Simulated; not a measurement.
# Quasiparticle gap of InS/InS (GaSe type multilayer)

How far does one-shot GW move the PBE gap of InS/InS (GaSe type multilayer)?

Main program and level: unnamed code; PBE, then G0W0 on it, plane waves, PAW.

### Step 1. The structure

The cell holds 8 atoms: 4 In and 4 S. Its edges and angles: a = 3.920 Å, b = 3.920 Å, c = 54.000 Å, α = 90.0°, β = 90.0°, γ = 120.0°. Regions: layer 1 (InS), 4 atoms (2 In and 2 S); layer 2 (InS), 4 atoms (2 In and 2 S). Vacuum lies along c.

The start is a generated structure, not a measured one. At the settings of the band run the largest force is still 0.07 eV/Å. The Coulomb interaction is cut off across the vacuum.

### Step 2. Relaxing the structure

The structure is relaxed first.

This step: DFT, PBE-D3(BJ), plane waves, PAW; PAW set soft_1.

Contents of input.yaml:

```yaml
crystal:
  lattice:
    - [3.92, 0.0, 0.0]
    - [-1.96, 3.3948195828, 0.0]
    - [0.0, 0.0, 54.0]
  atoms:
    - { symbol: In, position: [0.3333333333, 0.6666666667, 0.4503703704] }
    - { symbol: In, position: [0.3333333333, 0.6666666667, 0.3979629629] }
    - { symbol: S, position: [0.6666666667, 0.3333333333, 0.4722222222] }
    - { symbol: S, position: [0.6666666667, 0.3333333333, 0.3761111111] }
    - { symbol: In, position: [0.6666666667, 0.3333333333, 0.6020370371] }
    - { symbol: In, position: [0.6666666667, 0.3333333333, 0.5496296296] }
    - { symbol: S, position: [0.3333333333, 0.6666666667, 0.6238888889] }
    - { symbol: S, position: [0.3333333333, 0.6666666667, 0.5277777778] }
  periodic: [true, true, false]
kpoints:
  mp_grid: { grid: [6, 6, 1] }
hamiltonian:
  xc: pbe
  dispersion: d3bj
  pseudopotentials: { kind: paw, paw: { folder: soft_1 } }
scf:
  occupations: { method: fermi_dirac, width: 0.02 }
relax:
  f_tol: 0.01
  max_steps: 100
  cell: {}
```

Launch:

```bash
> dft run input.yaml --threads 8 --pin off --max-ram 17510MiB --backend cpu --events-out ev --progress --plain --runs-dir out
```

Numbers of over 12 decimals in the logs are rounded to 6 here.

Output:

```text
Engine: dft, aarch64-unknown-linux-gnu
Pseudopotentials: kind: paw
Pseudopotential: In, paw, valence charge 13, recommended cutoff 420 eV (normal), soft_1/In.paw
Pseudopotential: S, paw, valence charge 6, recommended cutoff 420 eV (normal), soft_1/S.paw
Functional definition: PBE
  parameter kappa = 0.804
  parameter beta = 0.066725
  exchange = pbe_x(kappa = kappa, mu = beta*pi^2/3)
  correlation = pbe_c(beta = beta)
Crystal: 8 atoms, lattice volume = 718.615 Å³
Basis set: ecut = 420 eV, 14209 PW (Γ), exchange–correlation on 54×54×750 points (8 copies of the dense FFT grid, shifted against one another)
Bands: 46, of which v1, the nominal top of the filled ones, is band 38 counted from 1 (37 counted from 0)
Symmetry: 12 space group operations
Space group: P-3m1 (ITA 164), of the structure as read, at distance tolerance 9.0e-5 Å
k-points: 7 of 36
Non-local potential: In, projectors of the file, l = 0: 2, l = 1: 2, l = 2: 2, l = 3: 1
Non-local potential: S, projectors of the file, l = 0: 2, l = 1: 2, l = 2: 1
PAW form: soft (Blöchl's): semilocal exchange-correlation on the pseudo side does not see the compensation charge
PAW one-centre angular grid: In, 590 points (default); XC on 64 Gauss nodes
PAW one-centre angular grid: S, 110 points (default); XC on 64 Gauss nodes
Initial density: superposition of atomic densities (neutral atoms: chi_scale 0, normalization atom)
Initial wavefunctions: pseudopotential atomic-orbital guess
Functional: x = pbe(κ = 0.804, μ = 0.219515), c = pbe(β = 0.066725)
SCF iter   1: F=—  HF=-26007.673422 eV  |F-HF|=—  |Δ(HF+E_count)|=         —  Δρ=2.08e-2  dr2=6.76e0  ethr=3.10e-3  ⟨swp⟩=15.9  Hψ=2214  notcnv=0
preconditioner: auto → Resta (q_TF=auto, 1.876 Å⁻¹)  ε∞=1.9  [insulator: Δε(μ)=1.542 eV  Ē_g=12.992 eV  σ=0.020 eV  W_gap=1.00  n_scr=62 (ndim 8)  ℏωp=12.1 eV  f_vac=0.683  D(μ)=0.00/eV (n_scr^D=0)  ε∞_Penn≈1.9  vacuum switching on, ρ_ref=1.2e-2 e/Å³]
SCF iter   2: F=—  HF=-26006.237825 eV  |F-HF|=—  |Δ(HF+E_count)|=    1.44e0  Δρ=1.04e-2  dr2=1.51e0  ethr=3.10e-3  ⟨swp⟩=5.1  Hψ=871  notcnv=0  defer=24
SCF iter   3: F=—  HF=-26006.027507 eV  |F-HF|=—  |Δ(HF+E_count)|=   2.10e-1  Δρ=5.36e-3  dr2=2.07e-1  ethr=1.98e-3  ⟨swp⟩=4.4  Hψ=667  notcnv=0  defer=24
SCF iter   4: F=—  HF=-26006.019258 eV  |F-HF|=—  |Δ(HF+E_count)|=   8.25e-3  Δρ=1.98e-3  dr2=2.65e-2  ethr=2.72e-4  ⟨swp⟩=3.3  Hψ=632  notcnv=0  defer=24
SCF iter   5: F=—  HF=-26006.020522 eV  |F-HF|=—  |Δ(HF+E_count)|=   1.26e-3  Δρ=3.76e-4  dr2=4.49e-3  ethr=3.49e-5  ⟨swp⟩=3.0  Hψ=595  notcnv=0  defer=24
SCF iter   6: F=—  HF=-26006.020416 eV  |F-HF|=—  |Δ(HF+E_count)|=   1.06e-4  Δρ=1.97e-4  dr2=6.78e-4  ethr=5.91e-6  ⟨swp⟩=2.9  Hψ=618  notcnv=0  defer=24
SCF iter   7: F=—  HF=-26006.020520 eV  |F-HF|=—  |Δ(HF+E_count)|=   1.04e-4  Δρ=7.12e-5  dr2=4.72e-5  ethr=8.92e-7  ⟨swp⟩=2.9  Hψ=607  notcnv=0  defer=24
SCF iter   8: F=—  HF=-26006.020570 eV  |F-HF|=—  |Δ(HF+E_count)|=   4.99e-5  Δρ=2.27e-5  dr2=9.59e-6  ethr=6.21e-8  ⟨swp⟩=3.7  Hψ=773  notcnv=0  defer=24
SCF iter   9: F=—  HF=-26006.020572 eV  |F-HF|=—  |Δ(HF+E_count)|=   1.61e-6  Δρ=4.48e-6  dr2=1.41e-7  ethr=1.26e-8  ⟨swp⟩=3.1  Hψ=637  notcnv=0  defer=24
SCF iter  10: F=-26006.020572 eV  HF=-26006.020572 eV  |F-HF|=5.28e-10  |Δ(HF+E_count)|=   1.09e-7  Δρ=1.58e-6  dr2=1.88e-8  ethr=1.32e-10  ⟨swp⟩=7.0  Hψ=1606  notcnv=0
SCF 1 converged in 10 iterations: F = -26006.020572 eV  dr2 = 1.88e-8
  greatest PAW one-centre occupation: 0.982 electrons in one spin orbital (limit 2), on the In atom at site 4 (counted from 0), in its partial waves of l = 2
relax step   1: F+E_penalty+E_count = -26006.02057195 eV  Δ(F+E_penalty+E_count) = +0.000e0 eV  max|allowed force component| = 1.123e-1 eV/Å  Δτ_max = 0.0000 Å  P = -2.155 N/m  Ω = 718.615 Å³  fix = [c, alpha, beta]  reactions: c -0.000 N/m  (10 SCF iters, dr2 threshold 1.00e-7 eV, accepted)
[...]
relax step   2: F+E_penalty+E_count = -26006.00869096 eV  Δ(F+E_penalty+E_count) = +1.188e-2 eV  max|allowed force component| = 4.515e-1 eV/Å  Δτ_max = 0.1390 Å  P = -0.135 N/m  Ω = 704.731 Å³  energy of the carried Pulay correction = +5.266e-4 eV  fix = [c, alpha, beta]  (8 SCF iters, dr2 threshold 8.00e-7 eV, rejected (line search))
[...]
relax step   3: F+E_penalty+E_count = -26006.04412949 eV  Δ(F+E_penalty+E_count) = -2.356e-2 eV  max|allowed force component| = 2.031e-2 eV/Å  Δτ_max = 0.0668 Å  P = -0.176 N/m  Ω = 704.586 Å³  energy of the carried Pulay correction = +5.322e-4 eV  fix = [c, alpha, beta]  reactions: c -0.000 N/m  (12 SCF iters, accepted)
[...]
relax step   4: F+E_penalty+E_count = -26006.04458132 eV  Δ(F+E_penalty+E_count) = -4.518e-4 eV  max|allowed force component| = 3.464e-3 eV/Å  Δτ_max = 0.0132 Å  P = +0.007 N/m  Ω = 703.505 Å³  energy of the carried Pulay correction = +5.736e-4 eV  fix = [c, alpha, beta]  reactions: c +0.000 N/m  (7 SCF iters, dr2 threshold 2.58e-8 eV, accepted)
[...]
relax step   5: F+E_penalty+E_count = -26006.04401090 eV  Δ(F+E_penalty+E_count) = +5.704e-4 eV  max|allowed force component| = 3.518e-3 eV/Å  Δτ_max = 0.0000 Å  P = +0.005 N/m  Ω = 703.505 Å³  fix = [c, alpha, beta]  reactions: c +0.000 N/m  stress off target by 5.44e-3 N/m on what of the cell is left free  SCF on the basis re-selected at this cell (its energy is not comparable with the rows above)  (8 SCF iters)
basis re-selected at this cell: Δ(F+E_penalty+E_count) = +5.704e-4 eV, ΔP = -0.001 N/m vs the last step (what re-selecting the basis moved, of the pressure what is left beyond the Pulay correction that the steps carried, after the strain that the cell walked since its last selection, with what the two solves' SCF thresholds leave and, on support functions, any second-order correction that the steps lacked; it is no m [...]
SCF converged after 8 iterations
Free energy (F): -26006.044011 eV
Harris-Foulkes:  -26006.044011 eV  (|F-HF|=3.20e-10)
Internal energy: -26006.044011 eV  (E = F + TS)
E sigma→0 (E₀):  -26006.044011 eV
Fermi energy:    -5.424323 eV
--- Per-component energies (eV) ---
  E_band       = -1194.260428
  E_kinetic    = 1293.931095
  E_local      = -339844.326580  (includes V_loc(G=0)·N_el)
  E_nonlocal   = 1447.255238
  E_hartree    = 168871.892858
  E_xc         = -924.422880
  E_vxc        = -684.439660  (∫ρ·V_xc dr)
  E_paw        = -19273.671793  (= ΣΔE_a)
  E_vpaw       = -1150.465987  (= ΣTr[D̂ρ^β])
  E_aug_tail   = 0.000585  (compensation charges beyond the density's cutoff)
  E_ewald      = 162425.246190
  E_disp       = -1.948723  (pairwise vdW)
  E_smearing   = -0.000000  (= −TS)
  E_closure    = 0.000000  (closes the sum)
  Σ components = -26006.044011   (vs F -26006.044011, Δ=0.00e0)
--- Forces (eV/Å), atoms counted from 1 ---
  atom   1  In     0.00000000    -0.00000000    -0.00248587
  atom   2  In     0.00000000    -0.00000000     0.00194629
  atom   3  S     -0.00000000     0.00000000     0.00351791
  atom   4  S     -0.00000000     0.00000000    -0.00287398
  atom   5  In    -0.00000000     0.00000000    -0.00194629
  atom   6  In     0.00000000     0.00000000     0.00248587
  atom   7  S      0.00000000    -0.00000000     0.00287398
  atom   8  S     -0.00000000    -0.00000000    -0.00351791
  max |Σ_I F_I| component: 1.85e-17 eV/Å
--- 2D stress c σ (N/m, compression-positive) ---
        0.005444       0.000000       0.000000
        0.000000       0.005444      -0.000000
        0.000000      -0.000000       0.000000
  P = ½ c Tr σ = 0.0054 N/m
--- Relaxed structure (4 steps of the walk, 3 accepted, 1 SCFs on fresh bases) ---
  F+E_penalty+E_count = -26006.04401090 eV   max|allowed force component| = 3.518e-3 eV/Å   (the final SCF, on the basis selected at the relaxed cell)
  cell:  # Å, volume = 703.5054 Å³
    - [3.878569, 0.0, 0]
    - [-1.939285, 3.358939, 0]
    - [0, 0, 54.0]
  atoms:
    - { symbol: In, position: [0.333333, 0.666667, 0.450878] }
    - { symbol: In, position: [0.333333, 0.666667, 0.399063] }
    - { symbol: S, position: [0.666667, 0.333333, 0.472797] }
    - { symbol: S, position: [0.666667, 0.333333, 0.377007] }
    - { symbol: In, position: [0.666667, 0.333333, 0.600937] }
    - { symbol: In, position: [0.666667, 0.333333, 0.549122] }
    - { symbol: S, position: [0.333333, 0.666667, 0.622993] }
    - { symbol: S, position: [0.333333, 0.666667, 0.527203] }
```

It took 12 s on 8 threads of Arm Neoverse V2, shared host; peak memory 1.4 GiB.

Relaxation path:

```tsv
step	energy less that of the first step (eV)	largest force component (eV/Å)	volume (Å³)
1	0.0000	0.1123	718.62
2	0.0119	0.4515	704.73
3	-0.0236	0.0203	704.59
4	-0.0240	0.0035	703.51
5*	-0.0234	0.0035	703.51
```

Relaxation steps marked * repeat the geometry before them on a plane-wave basis chosen anew for their cell, so energy and pressure can jump there. Relaxation step 2 was tried and not accepted.

The run keeps the 12 symmetry operations that it works with, so distortions that break them were not tested.

```tsv
cell as run	before	after	change
a (Å)	3.920	3.879	-1.1 %
b (Å)	3.920	3.879	-1.1 %
```

The atoms that moved most (Å, along periodic axes as changes of fractional coordinates times the final cell, across vacuum about the mean position):

```tsv
atom	dx	dy	dz	length
In5	0.000	0.000	-0.059	0.059
In2	0.000	0.000	0.059	0.059
S4	0.000	0.000	0.048	0.048
S7	0.000	0.000	-0.048	0.048
S3	0.000	0.000	0.031	0.031
S8	0.000	0.000	-0.031	0.031
In1	0.000	0.000	0.027	0.027
In6	0.000	0.000	-0.027	0.027
```

### Step 3. Bands along the symmetry lines

Levels along a band path and on the mesh show where this functional puts the band edges.

This step: DFT, PBE, plane waves, PAW; PAW set soft_1.

The cell differs from the one that the last finished run ended in (c 54.000 → 49.800 Å).

Contents of input.yaml:

```yaml
crystal:
  lattice:
    - [3.8785690487, 0.0, 0.0]
    - [-1.9392845244, 3.3589393265, 0.0]
    - [0.0, 0.0, 49.8]
  atoms:
    - { symbol: In, position: [0.3333333333, 0.6666666667, 0.4467354628] }
    - { symbol: In, position: [0.3333333333, 0.6666666667, 0.390549983] }
    - { symbol: S, position: [0.6666666667, 0.3333333333, 0.470502757] }
    - { symbol: S, position: [0.6666666667, 0.3333333333, 0.3666339548] }
    - { symbol: In, position: [0.6666666667, 0.3333333333, 0.609450017] }
    - { symbol: In, position: [0.6666666667, 0.3333333333, 0.5532645372] }
    - { symbol: S, position: [0.3333333333, 0.6666666667, 0.6333660452] }
    - { symbol: S, position: [0.3333333333, 0.6666666667, 0.529497243] }
  periodic: [true, true, false]
kpoints:
  mp_grid: { grid: [6, 6, 1] }
  band_path:
    path:
      - [0, 0, 0]
      - [0.5, 0, 0]
      - [0.3333333333333, 0.3333333333333, 0]
      - [0, 0, 0]
    npoints: 10
hamiltonian:
  xc: pbe
  pseudopotentials: { kind: paw, paw: { folder: soft_1 } }
scf:
  occupations: { method: fermi_dirac, width: 0.02 }
  n_extra_bands: 6
output:
  eigenvalues: true
  forces: true
  stress: true
  write_density: true
  write_potential: true
  elf: true
  volumetric_format: npy
```

Output:

```text
[...]
Crystal: 8 atoms, lattice volume = 648.788 Å³
Basis set: ecut = 420 eV, 12815 PW (Γ), exchange–correlation on 54×54×720 points (8 copies of the dense FFT grid, shifted against one another)
Bands: 44, of which v1, the nominal top of the filled ones, is band 38 counted from 1 (37 counted from 0)
Symmetry: 12 space group operations
[...]
k-points: 7 of 36
[...]
SCF iter   1: F=—  HF=-26005.725623 eV  |F-HF|=—  |Δ(HF+E_count)|=         —  Δρ=2.19e-2  dr2=6.56e0  ethr=3.10e-3  ⟨swp⟩=13.3  Hψ=2009  notcnv=0
[...]
SCF iter  11: F=-26004.095283 eV  HF=-26004.095283 eV  |F-HF|=4.43e-8  |Δ(HF+E_count)|=   1.21e-7  Δρ=2.00e-6  dr2=6.17e-8  ethr=1.32e-10  ⟨swp⟩=28.6  Hψ=3836  notcnv=0
SCF 1 converged in 11 iterations: F = -26004.095283 eV  dr2 = 6.17e-8
[...]
NSCF: frozen V_eff on 31 k-points
SCF converged after 11 iterations
Free energy (F): -26004.095283 eV
[...]
Internal energy: -26004.095283 eV  (E = F + TS)
E sigma→0 (E₀):  -26004.095283 eV
Fermi energy:    -5.424372 eV
[...]
--- Forces (eV/Å), atoms counted from 1 ---
  atom   1  In    -0.00000000    -0.00000000    -0.00790460
  atom   2  In     0.00000000    -0.00000000    -0.06788378
  atom   3  S     -0.00000000     0.00000000    -0.01584709
  atom   4  S      0.00000000     0.00000000    -0.07270888
  atom   5  In     0.00000000     0.00000000     0.06788378
  atom   6  In     0.00000000     0.00000000     0.00790460
  atom   7  S     -0.00000000    -0.00000000     0.07270888
  atom   8  S      0.00000000    -0.00000000     0.01584709
  max |Σ_I F_I| component: 2.08e-17 eV/Å
--- 2D stress c σ (N/m, compression-positive) ---
        2.582307      -0.000000       0.000000
       -0.000000       2.582307       0.000000
        0.000000       0.000000       0.000000
  P = ½ c Tr σ = 2.5823 N/m
--- Band table (eV; the first three rows and the last of 7) ---
  k-point 0: bands = [... 34 lower, -7.0532, -7.0532, -6.8132, -6.1533, -4.7335, -4.1851, -3.1717, -3.0871, ... 2 higher]
  k-point 1: bands = [... 34 lower, -7.3568, -7.2942, -6.5514, -6.1543, -3.7968, -3.5717, -2.5451, -2.3974, ... 2 higher]
  k-point 2: bands = [... 34 lower, -7.8168, -7.7298, -6.7239, -6.6327, -3.7974, -3.5594, -3.4835, -3.3468, ... 2 higher]
  k-point 6: bands = [... 34 lower, -7.8590, -7.8590, -7.2214, -7.2214, -3.8141, -3.5634, -2.8782, -2.8782, ... 2 higher]
```

Elapsed: 6.4 s, on 8 threads; peak memory 1.5 GiB; 45 s of CPU time.

In the SCF lines HF is the Harris–Foulkes energy and dr2 the Hartree energy of the density residual, in eV; the loop may stop once dr2 is under the threshold and the program's other checks hold. Hψ counts applications of the Hamiltonian.

Numbers from this step:

```yaml
filled_bands: 38
gap: 1.384 eV
valence_top_at: k = (0.100, 0.000, 0.000)
conduction_bottom_at: Γ
least_direct_gap: 1.420 eV
cell_height: 49.80 Å
thickness_between_outer_atoms: 13.28 Å
ionisation_potential_top_face: 6.117 eV
electron_affinity_top_face: 4.733 eV
```

Over mesh and path the gap is 1.384 eV, from k = (0.100, 0.000, 0.000) to k = Γ. The least direct gap found is 1.420 eV, at k = Γ. On the 6×6×1 mesh alone the same run gives 1.420 eV, so that mesh misses an edge of PBE: 1.420 − 1.384 = +0.036 eV.

The electronic bands at the labelled points (eV, zero at the top of the highest nominally filled band):

```tsv
point	band 35	band 36	band 37	band 38	band 39	band 40	band 41	band 42
Γ	-0.94	-0.94	-0.70	-0.04	1.38	1.93	2.95	3.03
halfway	-1.48	-1.40	-0.40	-0.23	2.66	2.72	2.91	3.13
M	-1.82	-1.81	-1.27	-0.95	1.98	2.23	2.33	2.62
halfway	-1.84	-1.69	-1.21	-0.94	2.45	2.49	2.81	3.09
K	-1.74	-1.74	-1.10	-1.10	2.30	2.55	3.24	3.24
halfway	-1.85	-1.70	-0.39	-0.34	2.93	3.00	3.26	3.37
Γ	-0.94	-0.94	-0.70	-0.04	1.38	1.93	2.95	3.03
```

Valence density in the ca plane at fractional y = 0.333, with atoms of S and In within 0.2 Å of it. It is the smooth field of the valence electrons, not physical close to the nuclei.

Ten even steps from '0' (0.0 e/Å³) to '9' (1.1 e/Å³), each cell a mean:
```
00000000000000000013443210000001234421000011
00000000000000000147996310000001379973100002
00000000000000000269579410000002596695100003
00000000000000000279569410000002595596100003
00000000000000000148997310000001489973100002
00000000000000000013554210000001245531000011
00000000000000000001122211000011222110000112
00000000000000000000011221100112211000000122
00000000000000000000011221100112211000000122
00000000000000000001112111000011221100000112
```
Columns run along c (16.0 Å, from fractional 0.22 to 0.54 of the cell), rows up along a (3.9 Å). Atoms in or near the plane, at fractional coordinates: S at (0.47, 0.67), S at (0.37, 0.67).

Electrostatic potential energy in the ca plane at fractional y = 0.333, with atoms of S and In within 0.2 Å of it. With pseudopotentials it is smooth inside the atoms' cores, unlike the true potential.

Ten even steps from '0' (-41 eV) to '9' (0 eV), each cell a mean:
```
99999999999999999998778888999988887789999998
99999999999999999973115899999999841148999987
99999999999999999950001799999998600006999986
99999999999999999950001799999998600006999986
99999999999999999972004899999999730038999987
99999999999999999997668889999988876689999998
99999999999999999999988888899888888999999998
99999999999999999999988777899877788999999988
99999999999999999999987777899877788999999988
99999999999999999999988888899887888999999988
```
Columns run along c (16.0 Å, from fractional 0.22 to 0.54 of the cell; values clipped at the 3rd and 97th percentile), rows up along a (3.9 Å). Atoms in or near the plane, at fractional coordinates: S at (0.47, 0.67), S at (0.37, 0.67).

(Continued in part 2 of 2.)

[Paths, hosts, dates, memory and timing lines, banners, echoed tables and standing remarks are left out of the program output.]

[Logs are printed without paths, hosts, clocks, repeated set-up lines and the standing remarks that a program may print on its own settings, such as how far it seeks lower states.]

[Runs of the session that timed out or met a known fault of the program may be left out.]

[Cells called generated may have been cut or substituted from an entry of the Crystallography Open Database or the Materials Project.]

[Hosts, paths, dates, database ids (printed as entryN), source tags and the programs' standing remarks are cut or masked in the printed files.]
